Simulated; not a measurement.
## HCl molecule as a reference phase

A reference phase for chemical potentials: HCl molecule.

Main program and level: unnamed code; plane-wave PAW DFT, r2SCAN; relaxation of a reference phase for chemical potentials; PAW set soft_1.

### 1. Set-up

The cell holds 2 atoms: 1 Cl and 1 H. Cell: a = 11.000 Å, b = 11.500 Å, c = 12.000 Å, α = 90.0°, β = 90.0°, γ = 90.0°. Vacuum lies along a, b and c.

### 2. Reference phase

The atoms that the input leaves free are moved downhill until their forces fall under the threshold; the cell stays fixed.

r2scan/input.yaml reads:

```yaml
crystal:
  lattice:
    - [11.0, 0.0, 0.0]
    - [0.0, 11.5, 0.0]
    - [0.0, 0.0, 12.0]
  atoms:
    - { symbol: Cl, position: [0.5, 0.5, 0.553332] }
    - { symbol: H, position: [0.5, 0.5, 0.446668] }
basis:
  ecutwfc: 500
  xc_grid: 2
hamiltonian:
  xc: r2scan
  pseudopotentials: { kind: paw, paw: { folder: soft_1 } }
kpoints:
  mp_grid: { grid: [1, 1, 1] }
scf:
  occupations: { method: fixed }
  max_iter: 150
output:
  forces: true
relax:
  f_tol: 0.01
  max_steps: 60
checkpoint:
  write: "../r2scan.run"
  compress: false
  write_wavefunctions: false
  write_every: 100000
```

Launch:

```bash
$ dft run input.yaml --threads 4 --pin off --max-ram 6594MiB --backend cpu --events-out ev --progress --plain --runs-dir out
```

Numbers of over 12 decimals in the logs are rounded to 6 here.

What it wrote:

```text
[... repeated set-up lines and file paths are left out, and long positions are rounded to six places ...]
Engine: dft, aarch64-unknown-linux-gnu
Pseudopotentials: kind: paw
Pseudopotential: Cl, paw, valence charge 7, recommended cutoff 500 eV (meta_gga), soft_1/Cl.paw
Pseudopotential: H, paw, valence charge 1, recommended cutoff 500 eV (meta_gga), soft_1/H.paw
Functional definition: r2SCAN
  parameter k0 = 0.174
  parameter k1 = 0.065
  parameter a1 = 4.9479
  exchange = r2scan_x(k0 = k0, k1 = k1, a1 = a1)
  correlation = r2scan_c
Crystal: 2 atoms, lattice volume = 1518.000 Å³
Basis set: ecut = 500 eV, 38547 PW (Γ), exchange–correlation on 162×180×180 points (8 copies of the dense FFT grid, shifted against one another)
Bands: 8, of which v1, the nominal top of the filled ones, is band 4 counted from 1 (3 counted from 0)
Symmetry: 4 space group operations
Space group: Pmm2 (ITA 25), of the structure as read, at distance tolerance 1.1e-4 Å
k-points: 1
Non-local potential: Cl, projectors of the file, l = 0: 2, l = 1: 2, l = 2: 1
Non-local potential: H, projectors of the file, l = 0: 2, l = 1: 1
PAW form: soft (Blöchl's): semilocal exchange-correlation on the pseudo side does not see the compensation charge
PAW frozen core: Cl, regenerated for the run's functional (the file was generated under x = pbe(κ = 0.804, μ = 0.219515), c = pbe(β = 0.066725))
PAW one-centre angular grid: Cl, 302 points (default); XC on 160 Gauss nodes
PAW one-centre angular grid: H, 302 points (default); XC on 160 Gauss nodes
Initial density: superposition of atomic densities (neutral atoms: chi_scale 0, normalization atom)
Initial wavefunctions: pseudopotential atomic-orbital guess
Functional: x = r2scan, c = r2scan; τ floored in thin density (d = 2e-4 eV/Å³)
SCF iter   1: F=—  HF=-1100.558213 eV  |F-HF|=—  |Δ(HF+E_count)|=         —  Δρ=6.61e-3  dr2=6.04e-1  dr2_τ=4.48e-2  ethr=3.10e-3  ⟨swp⟩=6.0  Hψ=70  notcnv=0  defer=1
preconditioner: auto → Resta (q_TF=auto, 1.138 Å⁻¹)  ε∞=1.0  [insulator: Δε(μ)=8.264 eV  Ē_g=10.889 eV  n_scr=30 (ndim 8)  ℏωp=2.3 eV  f_vac=0.915  ε∞_Penn≈1.0  vacuum switching on, ρ_ref=8.6e-3 e/Å³]
SCF iter   2: F=—  HF=-1100.428314 eV  |F-HF|=—  |Δ(HF+E_count)|=   1.30e-1  Δρ=3.30e-3  dr2=9.06e-2  dr2_τ=6.63e-3  ethr=3.10e-3  ⟨swp⟩=3.0  Hψ=25  notcnv=0  defer=2
SCF iter   3: F=—  HF=-1100.435603 eV  |F-HF|=—  |Δ(HF+E_count)|=   7.29e-3  Δρ=7.14e-4  dr2=6.99e-3  dr2_τ=9.11e-4  ethr=1.13e-3  ⟨swp⟩=2.0  Hψ=12  notcnv=0  defer=2
SCF iter   4: F=—  HF=-1100.437715 eV  |F-HF|=—  |Δ(HF+E_count)|=   2.11e-3  Δρ=1.11e-4  dr2=1.15e-4  dr2_τ=1.20e-5  ethr=8.74e-5  ⟨swp⟩=3.0  Hψ=14  notcnv=0  defer=2
SCF iter   5: F=—  HF=-1100.437904 eV  |F-HF|=—  |Δ(HF+E_count)|=   1.89e-4  Δρ=2.49e-5  dr2=6.57e-6  dr2_τ=3.61e-7  ethr=1.44e-6  ⟨swp⟩=4.0  Hψ=16  notcnv=0  defer=2
SCF iter   6: F=-1100.437912 eV  HF=-1100.437913 eV  |F-HF|=9.13e-7  |Δ(HF+E_count)|=   8.84e-6  Δρ=9.04e-6  dr2=1.83e-6  dr2_τ=8.17e-8  ethr=3.12e-8  ⟨swp⟩=6.0  Hψ=31  notcnv=0
SCF 1 converged in 6 iterations: F = -1100.437912 eV  dr2 = 1.83e-6
  greatest PAW one-centre occupation: 0.913 electrons in one spin orbital (limit 2), on the Cl atom at site 0 (counted from 0), in its partial waves of l = 0
relax step   1: F+E_penalty+E_count = -1100.43791219 eV  Δ(F+E_penalty+E_count) = +0.000e0 eV  max|allowed force component| = 8.016e-2 eV/Å  Δτ_max = 0.0000 Å  (6 SCF iters, dr2 threshold 2.50e-6 eV, accepted)
[... the SCF cycles and remarks between the steps are left out from here to the last step ...]
relax step   2: F+E_penalty+E_count = -1100.43799775 eV  Δ(F+E_penalty+E_count) = -8.556e-5 eV  max|allowed force component| = 3.405e-2 eV/Å  Δτ_max = 0.0007 Å  (3 SCF iters, dr2 threshold 4.02e-7 eV, accepted)
SCF iter   1: F=—  HF=-1100.438011 eV  |F-HF|=—  |Δ(HF+E_count)|=         —  Δρ=1.90e-5  dr2=3.58e-6  dr2_τ=4.64e-6  ethr=2.67e-7  ⟨swp⟩=2.0  Hψ=29  notcnv=0  defer=1
automatic band count: iteration 1 solves 7 bands in place of 8: the levels show a gap, and the empty bands left out lie too high to hold charge; the band table lists the bands solved (type scf.n_extra_bands for more)
SCF iter   2: F=—  HF=-1100.438016 eV  |F-HF|=—  |Δ(HF+E_count)|=   4.72e-6  Δρ=7.15e-6  dr2=2.94e-7  dr2_τ=3.69e-8  ethr=4.48e-8  ⟨swp⟩=2.0  Hψ=21  notcnv=0  defer=1
SCF iter   3: F=-1100.438016 eV  HF=-1100.438016 eV  |F-HF|=4.02e-8  |Δ(HF+E_count)|=   4.85e-7  Δρ=2.12e-6  dr2=2.96e-8  dr2_τ=2.77e-9  ethr=1.25e-9  ⟨swp⟩=6.0  Hψ=29  notcnv=0
SCF 3 converged in 3 iterations: F = -1100.438016 eV  dr2 = 2.96e-8
relax step   3: F+E_penalty+E_count = -1100.43801609 eV  Δ(F+E_penalty+E_count) = -1.834e-5 eV  max|allowed force component| = 4.950e-4 eV/Å  Δτ_max = 0.0005 Å  (3 SCF iters, accepted)
iter 1 solved again at ethr=3.70e-10 eV; its pass at ethr=3.10e-3 eV (dr2=2.96e-8 eV) is discarded
SCF iter   1: F=—  HF=-1100.438016 eV  |F-HF|=—  |Δ(HF+E_count)|=         —  Δρ=2.12e-6  dr2=2.96e-8  dr2_τ=2.77e-9  ethr=3.70e-10  ⟨swp⟩=1.0  Hψ=40  notcnv=0  defer=2
SCF iter   2: F=-1100.438016 eV  HF=-1100.438016 eV  |F-HF|=1.27e-8  |Δ(HF+E_count)|=   3.17e-8  Δρ=1.15e-6  dr2=6.54e-9  dr2_τ=8.05e-10  ethr=3.70e-10  ⟨swp⟩=5.0  Hψ=25  notcnv=0
SCF 4 converged in 2 iterations: F = -1100.438016 eV  dr2 = 6.54e-9
SCF converged after 2 iterations
Free energy (F): -1100.438016 eV
Harris-Foulkes:  -1100.438016 eV  (|F-HF|=1.27e-8)
Internal energy: -1100.438016 eV  (E = F + TS)
E sigma→0 (E₀):  -1100.438016 eV
Fermi energy:    -8.205804 eV
--- Per-component energies (eV) ---
  E_band       = -100.979411
  E_kinetic    = 164.588181
  E_local      = -803.414947  (includes V_loc(G=0)·N_el)
  E_nonlocal   = 31.825502
  E_hartree    = 320.339193
  E_xc         = -111.351648
  E_vxc        = -139.992791  (∫ρ·V_xc dr)
  E_paw        = -667.843189  (= ΣΔE_a)
  E_vpaw       = -3.193872  (= ΣTr[D̂ρ^β])
  E_aug_tail   = -0.000053  (compensation charges beyond the density's cutoff)
  E_vtau       = 8.530073  (kinetic-family band-sum trace: ∫τ·v_τ [+ j·A + Jᵃ·Aᵃ] dr)
  E_ewald      = -34.444648
  E_core_change = -0.136407  (= ΣΔE_core)
  E_smearing   = -0.000000  (= −TS)
  E_closure    = -0.000000  (closes the sum)
  Σ components = -1100.438016   (vs F -1100.438016, Δ=0.00e0)
--- Forces (eV/Å), atoms counted from 1 ---
  atom   1  Cl     0.00000000     0.00000000     0.00045967
  atom   2  H      0.00000000     0.00000000    -0.00042338
  max |Σ_I F_I| component: 3.63e-5 eV/Å
--- Relaxed structure (3 steps of the walk, 3 accepted, 0 SCFs on fresh bases) ---
  F+E_penalty+E_count = -1100.43801609 eV   max|allowed force component| = 4.950e-4 eV/Å
  atoms:
    - { symbol: Cl, position: [0.5, 0.5, 0.553225] }
    - { symbol: H, position: [0.5, 0.5, 0.446775] }
```

It took 8.3 s on 4 threads of Arm Neoverse V1, shared host; peak memory 1.2 GiB.

No atom moved by 0.005 Å in the relaxation.

Numbers from this step:

```yaml
energy_per_atom_on_the_program_s_zero: -550.2190 eV
```

### 3. Outcome

* formation energy from Cl (Cl2 molecule) and H (H2 molecule): -0.488 eV/atom
* bond length: 1.277 Å

In words: The energy per atom is on the program's own zero and has a meaning only in differences between runs alike.

[Logs are printed without paths, hosts, clocks, repeated set-up lines and the standing remarks that a program may print on its own settings, such as how far it seeks lower states.]

[Elemental Th, Pa, Ac and Ra were run at their measured lattice, without relaxation.]

[Hosts, paths, dates, database ids (printed as entryN), source tags and the programs' standing remarks are cut or masked in the printed files.]
